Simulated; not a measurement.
# Splitting and covalency of the e_g levels at the R point in cubic CsPdCl₃

In a halide perovskite, the hopping between metal d and anion p orbitals sets the width of the e_g band and, together with the level difference, decides how far an electron in it belongs to the metal. Its dependence on bond length tells how the band responds to pressure or strain. The case here is a model cell of CsPdCl₃, an ideal cubic perovskite that is not necessarily a known phase. The first attempt at the antibonding level contains an error, which is found and corrected further on.

## From orbitals to two levels

Take the Pd z² orbital and the chlorine p orbitals that point along the bonds, with hopping between nearest neighbours only. The Slater-Koster rules give a coupling V_pdσ to p along z, and −V_pdσ/2 to p along x and along y. A d orbital is even and a p orbital odd, so the two anions on an axis contribute with opposite signs. Apart from a phase, their Bloch sum is 2 sin(ka/2), with a the lattice constant.

At Γ the sines vanish and the e_g level stays at ε_d. At R each sine is one, and the squared coupling is

4V_pdσ² (1 + 1/4 + 1/4) = 6V_pdσ²

The three bond-directed p Bloch states are themselves coupled at R, each pair by −4t_pp. Their symmetric combination, a₁g, drops by 8t_pp, and the other two, an e_g pair, rise by 4t_pp. The combination that z² meets has coefficients in the ratio 1 : −1/2 : −1/2. These add to zero, so it belongs to the e_g pair. What remains is one d level and one p level, coupled by √6|V_pdσ|.

| quantity | symbol | value | unit | origin |
| --- | --- | --- | --- | --- |
| metal-anion distance | d | 2.436 | Å | from the cell |
| on-site level of the e_g orbitals, from the Fermi level | ε_d | −1.851 | eV | computed [1] |
| on-site level of the anion p orbital along the bond | ε_pσ | −3.356 | eV | computed [1] |
| size of the hopping z² to p_z along z | ∣V_pdσ∣ | 1.455 | eV | computed [1] |
| size of the hopping t₂g to p across the bond | ∣V_pdπ∣ | 0.6175 | eV | computed [1] |
| size of the hopping between bond-directed p orbitals of neighbouring anions | t_pp | 0.4424 | eV | computed [1] |
| left out of the model: hopping between bond-directed p orbitals one lattice constant apart along their axis (at R it adds −2 times this) | t_pp' | −0.0817 | eV | computed [1] |

[1] Computed: unnamed code, constrained RPA on LDA, plane waves, PAW.

The orbital levels and hoppings were obtained by projection from non-magnetic LDA bands. Energies are counted from the Fermi level.

## The first attempt

The p level at R is

ε_p′ = ε_pσ + 4t_pp = −3.356 eV + 4 × 0.4424 eV = −1.586 eV

It has passed the d level, although on site it lies well below. Half the difference of the levels is

δ = (ε_d − ε_p′)/2 = (−1.851 eV + 1.586 eV)/2 = −0.1325 eV

Coupled levels repel. In second order the upper one rises by the squared coupling over the level difference, 6V_pdσ²/(2|δ|):

E₊ = (ε_d + ε_p′)/2 + |δ| + 3V_pdσ²/|δ|

E₊ = (−1.851 eV − 1.586 eV)/2 + 0.1325 eV + 3 × (1.455 eV)²/(0.1325 eV) = 46.35 eV

## The check and the repair

This puts the level about 48 eV above the p level from which it started. Two coupled levels cannot move so far: the exact shift, √(δ² + 6V_pdσ²) − |δ|, never exceeds the coupling √6|V_pdσ|, here about 3.6 eV.

The fault lies in the use of perturbation theory. It requires a coupling small against the level difference, whereas here the coupling is more than ten times larger. The 2×2 problem has to be solved exactly:

E± = (ε_d + ε_p′)/2 ± ρ, with ρ = √(δ² + 6V_pdσ²)

ρ = √[(−0.1325 eV)² + 6 × (1.455 eV)²] = 3.566 eV

E₊ = (−1.851 eV − 1.586 eV)/2 + 3.566 eV = 1.847 eV

E₋ = (−1.851 eV − 1.586 eV)/2 − 3.566 eV = −5.284 eV

The splitting is

E₊ − E₋ = 2 × 3.566 eV = 7.132 eV

The d weight of the antibonding state follows from the same problem:

w_d = ½(1 + δ/ρ) = ½(1 − 0.1325/3.566) = 0.481

From Γ to R the antibonding band rises by

W = E₊ − ε_d = 1.847 eV + 1.851 eV = 3.698 eV

## Hopping and bond length

In Harrison's scheme, d-d hopping falls as d⁻⁵, from muffin-tin-orbital theory, and p-p hopping as d⁻², from matching to free-electron bands. If each orbital contributes its own factor, the p-d hopping is the geometric mean:

V_pd ∝ √(d⁻⁵ × d⁻²) = d^(−7/2)

A bond longer by 1 % thus weakens the hopping by about 3.5 %. Because δ is so small, the splitting shrinks by nearly the same fraction, roughly 0.25 eV. A single bond length cannot test the exponent.

The σ and π hoppings share this law, so their ratio should not depend on d:

|V_pdσ/V_pdπ| = 1.455/0.6175 = 2.36

The σ hopping is thus more than twice the π hopping.

## Against the full bands

| quantity | by hand | reference | unit | hand value less reference |
| --- | --- | --- | --- | --- |
| antibonding e_g level at R, against the Kohn-Sham level solved directly | 1.847 | 2.358 (a) | eV | −0.511 |
| bonding e_g level at R | −5.284 | −5.318 (a) | eV | +0.034 |
| splitting | 7.132 | 7.676 (a) | eV | −0.54 (−7.1 %) |
| antibonding level at R less the e_g level at Γ | 3.698 | 4.130 (a) | eV | −0.432 (−10.5 %) |

(a) Full calculation, as in [1].

The reference levels are Kohn-Sham levels of the same LDA calculation from which the parameters were projected. The comparison therefore tests the restriction to near neighbours, not LDA itself.

The bonding level agrees closely only because two errors cancel. The centre of the pair is too low by about 0.24 eV, and half the splitting is too small by about 0.27 eV. In the antibonding level the two add.

The splitting error can be traced by argument. At R the transverse p orbitals form only threefold sets, so longer hoppings change the entries of the 2×2 problem but add no further e_g state. Shifts of the two levels enter ρ only through δ². Even δ = −0.5 eV would widen the splitting by less than 0.1 eV. With all their hoppings kept, the projected orbitals reproduce the bands almost exactly, so most of the missing 0.54 eV must come from p-d hopping beyond the nearest anions.

The centre responds to level shifts directly. The omitted hopping t_pp′ raises the p level at R by about 0.16 eV and the centre by half of that, a third of what is missing. The calculated e_g level at Γ, which is the reference antibonding level less the reference rise from Γ to R, lies about 0.08 eV above ε_d. Parity forbids p-d coupling there at any range, so this shift is due to d-d hopping. If it comes from nearest Pd neighbours, it changes sign at R and lowers the d level slightly. The remainder comes from the many smaller p-p and d-d hoppings that the model also leaves out.

Both estimated shifts move the p level further above the d level, but they lower w_d by only about 0.02. The antibonding state is therefore shared almost equally, with a slight excess on chlorine. These weights depend on the chosen orbitals and energy window.

The cubic, non-magnetic cell is a further limit. Divalent palladium strongly prefers square-planar surroundings, and such a distortion would make the bonds unequal and split the e_g pair itself.

## A rule of thumb

When the d and p levels nearly coincide at R, the e_g splitting is about

2√6|V_pdσ| ≈ 5|V_pdσ|

and the antibonding state is about half d and half p. Neglecting δ costs about 5 % of the splitting when |δ| reaches a third of √6|V_pdσ|, but by then the d weight has moved to about one third or two thirds. The rule holds for undistorted cubic perovskites without spin polarisation, and longer-range hopping can add several per cent, as it does here.

Measured cost of this study's runs, whether or not they are used above (LDA, CsPdCl3, 5 atoms, cutoff 420 eV), all on 4 threads of AMD EPYC 7R43 (Zen 3), shared host:

| run | k-mesh | screening k-mesh | wall time |
| --- | --- | --- | --- |
| cell relaxation | 4×4×4 | – | 6.3 s |
| SCF and constrained RPA | 6×6×6 | 4×4×4 | 14 min |
